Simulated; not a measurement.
# Barriers and T(E) in Si/ZnS/Ca, part 3 of 5

Wanted: barrier heights, local density of states and T(E) for Si/ZnS/Ca. The semiconductor is Si diamond(111), undoped, with its far face capped by hydrogen, and the metal is Ca fcc(111), with ZnS wurtzite(0001) between them (whole bilayers). After relaxation the nearest pair at the metal is Ca–Zn at 3.13 Å, along the normal. The common net has a side of 3.868 Å, which strains the semiconductor by +0.0 %, the layer between by +0.5 % and the metal by -0.9 %, against typed lattice constants near PBE's. The first steps treat the bulk crystals alone.

PBE DFT, plane waves, PAW files (the session's first sound run).

So far. Step 4 (Relaxation): The largest force component on a free atom ends at 0.0075 eV/Å. At one or more of this run's solves the program warned of density in the dipole ramp over its bound, where dipole, forces and levels can be off.

**5. The contact's transmission, atomic planes in the barrier 4, gap between the electrodes 9.5 Å**

This step: PBE DFT, plane waves, PAW files; ballistic transmission by layer matching between semi-infinite leads.

System of this step: Si/ZnS/Ca. The cell holds 26 atoms: 12 Si, 2 S, 2 Zn, 9 Ca and 1 H. Its edges and angles: a = 3.868 Å, b = 3.868 Å, c = 67.017 Å, α = 90.0°, β = 90.0°, γ = 120.0°. Regions: left electrode, 12 atoms (12 Si); barrier, 4 atoms (2 S and 2 Zn); right electrode, 9 atoms (9 Ca). Vacuum lies along c.

The semiconductor is one lead and the metal the other. The lead's open channels mark its band edges against the Fermi level.

Input file input.yaml:

```yaml
crystal:
  lattice:
    - [3.868, 0.0, 0.0]
    - [-1.934, 3.3497862618, 0.0]
    - [0.0, 0.0, 67.0172672842]
  atoms:
    - { symbol: Si, position: [0.0, 0.0, 0.1268329842] }
    - { symbol: Si, position: [0.33333333, 0.66666667, 0.138613657] }
    - { symbol: Si, position: [0.33333333, 0.66666667, 0.1739556757] }
    - { symbol: Si, position: [0.66666667, 0.33333333, 0.1857363485] }
    - { symbol: Si, position: [0.66666667, 0.33333333, 0.2210783671] }
    - { symbol: Si, position: [0.0, 0.0, 0.23285904] }
    - { symbol: Si, position: [0.0, 0.0, 0.2682010586] }
    - { symbol: Si, position: [0.33333333, 0.66666667, 0.2799817315] }
    - { symbol: Si, position: [0.33333333, 0.66666667, 0.3153237501] }
    - { symbol: Si, position: [0.66666667, 0.33333333, 0.327104423] }
    - { symbol: Si, position: [0.66666667, 0.33333333, 0.362354033] }
    - { symbol: Si, position: [0.0, 0.0, 0.3730924156] }
    - { symbol: S, position: [0.0, 0.0, 0.4064946786] }
    - { symbol: Zn, position: [0.33333333, 0.66666667, 0.4200712904] }
    - { symbol: S, position: [0.33333333, 0.66666667, 0.4540015462] }
    - { symbol: Zn, position: [0.0, 0.0, 0.4681426883] }
    - { symbol: Ca, position: [0.0, 0.0, 0.514844025] }
    - { symbol: Ca, position: [0.33333333, 0.66666667, 0.5621791992] }
    - { symbol: Ca, position: [0.66666667, 0.33333333, 0.6097768276] }
    - { symbol: Ca, position: [0.0, 0.0, 0.6574055742] }
    - { symbol: Ca, position: [0.33333333, 0.66666667, 0.7050343208] }
    - { symbol: Ca, position: [0.66666667, 0.33333333, 0.7526630674] }
    - { symbol: Ca, position: [0.0, 0.0, 0.800291814] }
    - { symbol: Ca, position: [0.33333333, 0.66666667, 0.8479205606] }
    - { symbol: Ca, position: [0.66666667, 0.33333333, 0.8955493072] }
    - { symbol: H, position: [0.0, 0.0, 0.1044506928] }
kpoints:
  mp_grid: { grid: [8, 8, 1] }
scf:
  occupations: { method: fermi_dirac, width: 0.1 }
  max_iter: 150
hamiltonian:
  xc: pbe
efield:
  axis: 3
  dipole_correction: true
output:
  transmission:
    kmesh: [12, 12]
    e_range: [-2.5, 2.5]
    de: 0.05
    leads: [[4, 6], [21, 22]]
  dos: { projected: true, e_range: [-6, 5], de: 0.05 }
  write_potential: true
  write_density: true
  volumetric_format: npy
  elf: true
```

Run with:

```
> dft run input.yaml --threads 4 --pin off --max-ram 10240MiB --backend cpu --events-out ev --progress --plain --runs-dir out
```

Numbers of over 12 decimals in the logs are rounded to 6 here.

Log:

```text
[...]
Crystal: 26 atoms, lattice volume = 868.341 Å³
Basis set: ecut = 420 eV, 17119 PW (Γ)
Bands: 114, of which v1, the nominal top of the filled ones, is band 88 counted from 1 (87 counted from 0)
Symmetry: 6 space group operations
[...]
k-points: 10 of 64 (time reversal used)
[...]
SCF iter   1: F=—  HF=-32441.567273 eV  |F-HF|=—  |Δ(HF+E_count)|=         —  Δρ=5.20e-3  dr2=1.18e2  ethr=1.77e-3  p=0.021 e·Å  D=4.33e-3 V/Å  ΔV_dip=-0.29 eV  dr2_dipole=9.80e1  V_vac-E_F(+/−)=2.67/3.08 eV  ⟨swp⟩=16.8  Hψ=7672  notcnv=0
[...]
SCF iter  12: F=-32441.062190 eV  HF=-32441.062190 eV  |F-HF|=2.30e-8  |Δ(HF+E_count)|=   1.87e-8  Δρ=1.50e-6  dr2=4.19e-8  ethr=5.71e-11  p=0.081 e·Å  D=1.69e-2 V/Å  ΔV_dip=-1.13 eV  dr2_dipole=3.57e-10  V_vac-E_F(+/−)=2.87/4.10 eV  ⟨swp⟩=20.9  Hψ=5134  notcnv=0
[...]
SCF 1 converged in 12 iterations: F = -32441.062190 eV  dr2 = 4.19e-8
[...]
transmission: 118 of 1178 steps passed
transmission: 236 of 1178 steps passed
[...]
transmission: 1178 of 1178 steps passed
WARN: The output density's exchange-correlation potential varies sharply where the density is thin. Do not read a vacuum level from v_tot or v_xc, or from such a field of the output density. On a cell that repeats whose density bears no net charge and no dipole along the vacuum's axis use v_es (v_loc + v_h of the components); under efield.dipole_correction with no amplitude use v_es + v_field, which holds any externa [...]
SCF converged after 12 iterations
Free energy (F): -32441.062190 eV
[...]
Internal energy: -32440.639595 eV  (E = F + TS)
E sigma→0 (E₀):  -32440.850892 eV
Entropy (-TS):   -0.422595 eV (-16.254 meV/atom)
Fermi energy:    4.090512 eV
Dipole field:    D = 0.016878 V/Å  (p = 0.080992 e·Å, saw-weighted, corrected)
Work function:   Φ+ = 2.8734 eV (in doubt: plateau slope 5.2e-1 eV/Å)   Φ− = 4.1036 eV
[...]
--- Band table (eV; the first three rows and the last of 10) ---
  k-point 0: bands = [... 84 lower, 3.1455, 3.4116, 3.4116, 3.4706, 4.0093, 4.2577, 4.3616, 4.6939, ... 22 higher]
  k-point 1: bands = [... 84 lower, 2.9097, 3.0638, 3.1975, 3.6699, 4.0702, 4.4117, 4.7411, 4.8555, ... 22 higher]
  k-point 2: bands = [... 84 lower, 2.7531, 3.1804, 3.5794, 3.9550, 4.2784, 4.4635, 4.6034, 4.8460, ... 22 higher]
  k-point 9: bands = [... 84 lower, 3.9488, 4.0155, 4.0973, 4.1239, 4.2655, 4.3919, 4.4476, 4.5228, ... 22 higher]
--- Transmission ---
  basis      : 121 plane waves across, 62 finite elements along
  points     : 19, standing for a mesh of 12 x 12
  energies   : 101 from -2.500000 to 2.500000 eV about the Fermi level, 0.050000 eV apart; the leads are filled to 0.000000 eV, and channels, transmission and decay are at 0.000000 eV
  crystal 0  : Si2, at the sites [4, 6], period 3.1580 Å, over 17.37 Å; its Hamiltonian steps by up to 63.7 meV: too much for a lead, lay more layers or, if its atoms are ordered, name the step of that order
    offset         : up to 0.0000 Å between an atom of the period and one for which it stands
    channels       : 0.000000e0 a spin
    conductance    : none, the energies end too early or step too widely for 300 K: set another output.transmission.e_range or a lower de, or, where they end at an eighth of basis.ecutwfc, a higher one
    slowest decay  : 0.0405 /Å at (0.4167, 0.0000)
  crystal 1  : Ca1, at the sites [21, 22], period 3.1919 Å, over 25.54 Å; its Hamiltonian steps by up to 6.4 meV
[...]
channels       : 9.861111e-1 a spin
[...]
slowest decay  : 0.0101 /Å at (0.1667, 0.1667)
  junction   : crystal 0 to crystal 1, 16.40 to 48.85 Å
    transmission   : 0.000000e0 a spin
[...]
```

Run time: 4.3 min. Hardware: 4 threads of Arm Neoverse V1, shared host; peak memory 2.7 GiB; 13 min of CPU time.

Numbers from this step:

| Quantity | Value |
| --- | --- |
| free energy | -32441.0622 eV |
| Fermi energy | 4.091 eV |
| level to which the leads are filled | 0 eV from the Fermi level |
| transmission at the Fermi level (a spin, zone mean) | 0 |
| channels of the lower lead | 0 |
| channels of the upper lead | 0.9861 |
| potential step in the lower lead | 63.7 meV |
| potential step in the upper lead | 6.4 meV |

One spin. Table of transmission, zone mean by energy, zero at the Fermi level:

| energy (eV) | transmission, zone mean |
| --- | --- |
| -2.400 | 0.0338 |
| -2.200 | 0.0435 |
| -2.000 | 0.0260 |
| -1.800 | 0.0261 |
| -1.600 | 0.0273 |
| -1.400 | 0.0217 |
| -1.200 | 0.0156 |
| -1.000 | 0.00779 |
| -0.800 | 0.00120 |
| -0.600 | 0 |
| -0.400 | 0 |
| -0.200 | 0 |
| 0.000 | 0 |
| 0.200 | 0.0199 |
| 0.400 | 0.118 |
| 0.550 | 0.204 |
| 0.600 | 0.108 |
| 0.750 | 0.106 |
| 0.800 | 0.0929 |
| 1.000 | 0.154 |
| 1.200 | 0.327 |
| 1.250 | 0.356 |
| 1.400 | 0.268 |
| 1.600 | 0.199 |
| 1.800 | 0.204 |
| 1.850 | 0.226 |
| 2.000 | 0.199 |
| 2.200 | 0.0504 |
| 2.400 | 0.0237 |

One spin. Table of open channels, zone mean by energy, zero at the Fermi level:

```csv
energy (eV),lower lead,upper lead
-2.50,1.63,0.382
-2.35,1.59,0.424
-2.25,1.51,0.424
-2.10,1.38,0.507
-1.95,1.34,0.590
-1.80,1.13,0.590
-1.70,0.938,0.590
-1.55,0.771,0.632
-1.40,0.646,0.757
-1.30,0.562,0.757
-1.15,0.354,0.840
-1.00,0.312,0.833
-0.90,0.146,0.812
-0.75,0.146,0.896
-0.60,0.0208,0.854
-0.45,0,0.833
-0.35,0,0.833
-0.20,0,0.625
-0.05,0,1.03
0.00,0,0.986
0.05,0.0417,0.903
0.20,0.125,0.778
0.35,0.292,0.903
0.45,0.333,1.07
0.60,0.5,1.26
0.75,0.75,1.05
0.90,0.861,1.09
1.00,0.986,1.22
1.15,1.28,1.32
1.30,1.40,1.15
1.40,1.74,1.07
1.55,1.99,1.07
1.70,2.19,0.944
1.80,2.15,0.903
1.95,2.28,0.819
2.10,2.03,0.653
2.25,1.78,0.632
2.35,1.83,0.576
2.50,1.78,0.882
```

Projected DOS an atom over height of the atomic layer and energy from the Fermi level. Layers: H Si Si Si Si Si Si Si Si Si Si Si Si S Zn S Zn Ca Ca Ca Ca Ca Ca Ca Ca Ca; projections on atoms miss part of the total, and the computed bands can run out at the top of the range; a column is the mean of 2 neighbouring layers, the last of those left over.

Ten even steps from '0' (0.00 states/eV) to '9' (1.06 states/eV), each cell a mean:
```
0112335100000
0112223010100
0001111021000
0000011121222
0000000134445
0000000035554
0000000036666
1222210035555
2444310023344
1444321323434
3877763514343
2655553611222
3866674712222
3677675711221
3564567911111
3456656600110
4445659400000
6544437310000
1111137420000
0011139520000
1111135520000
0111112200000
```
Columns: height of the atomic layer (Å) from 7.75 to 58.4 (not evenly spaced); rows upwards: energy from the Fermi level (eV) from -6 to 1.05.

Valence density in the ca plane at fractional y = 0.000, with atoms of Si and S and Zn and Ca and H within 0.2 Å of it. It is the smooth field of the valence electrons, not physical close to the nuclei.

Ten steps, logarithmic in the rise over the least value, from '0' (0 e/Å³) to '9' (29 e/Å³), each cell a mean:
```
00000000000011101123323210000025884100135653
00000000000011111112233210000012332100013431
00000100000011111001111100000011110000001110
00011111000001110000000000000111000000000000
00011221100001100000000000000111000000000000
00011211000001100000000000000111000000000000
00001111000011110000111100000011100000000000
00000000000011111111222100000011221000012221
00000000000011111122333210000013653100025552
00000000000011001223212210000026995100146664
```
Columns run along c (16.0 Å, from fractional 0.29 to 0.53 of the cell), rows up along a (3.9 Å). Atoms in or near the plane, at fractional coordinates: Si at (0.37, 0.00), S at (0.41, 0.00), Zn at (0.47, 0.00), Ca at (0.51, 0.00).

ELF in the ca plane at fractional y = 0.000, with atoms of Si and S and Zn and Ca and H within 0.2 Å of it. It is the smooth field of the valence electrons, not physical close to the nuclei.

Ten even steps from '0' (0.00) to '9' (0.94), each cell a mean:
```
33542000000000024533368852586200011000125228
68752000122110025786556788985100111111235314
89852113566531125898633578853101344211235300
78753235799853235787520134321113567532122310
56543346999964344565310001111124677741001222
67643346899864334666410012111123577641112221
88853224688642235788621356532112455421234310
89852101344311125898644689974100222111235302
46652000011000025664367876886200011100135216
42442000000000014424379940376200011000125228
```
Columns run along c (16.0 Å, from fractional 0.27 to 0.51 of the cell), rows up along a (3.9 Å). Atoms in or near the plane, at fractional coordinates: Si at (0.37, 0.00), S at (0.41, 0.00), Zn at (0.47, 0.00).

Electrostatic potential energy in the ca plane at fractional y = 0.000, with atoms of Si and S and Zn and Ca and H within 0.2 Å of it. With pseudopotentials it is smooth inside the atoms' cores, unlike the true potential.

Values in eV, 6 rows by 16 columns, each cell a mean:
```
  6   6   6   6  -3 -37 -10 -27 -15   6   5 -23 -19   3 -23 -31
  6   4   4   6   3  -3   3  -1   1   6   6   0   2   6  -2  -4
  5   1   0   5   2   3   6   5   2   4   5   5   7   7   5   5
  5   2   1   5   2   3   5   5   3   5   5   5   6   7   4   3
  6   5   5   6   2 -12   0  -8  -2   6   6  -5  -3   5  -7 -11
  6   7   7   6  -5 -42 -15 -29 -19   6   5 -28 -24   3 -28 -35
```
Columns run along c (16.0 Å, from fractional 0.29 to 0.53 of the cell; values clipped at the 3rd and 97th percentile), rows up along a (3.9 Å). Atoms in or near the plane, at fractional coordinates: Si at (0.37, 0.00), S at (0.41, 0.00), Zn at (0.47, 0.00), Ca at (0.51, 0.00).

The semiconductor's channels close between -0.60 and +0.05 eV. In the worse lead the potential repeats within 64 meV, which the program flags as too much for a lead, so the lead is short or a field runs through it. At one or more of this run's solves the program warned of density in the dipole ramp over its bound, where dipole, forces and levels can be off.

(Part 3 of 5 ends here.)

[Logs are printed without paths, hosts, clocks, repeated set-up lines and the standing remarks that a program may print on its own settings, such as how far it seeks lower states.]

[Hosts, paths, dates, database ids (printed as entryN), source tags and the programs' standing remarks are cut or masked in the printed files.]
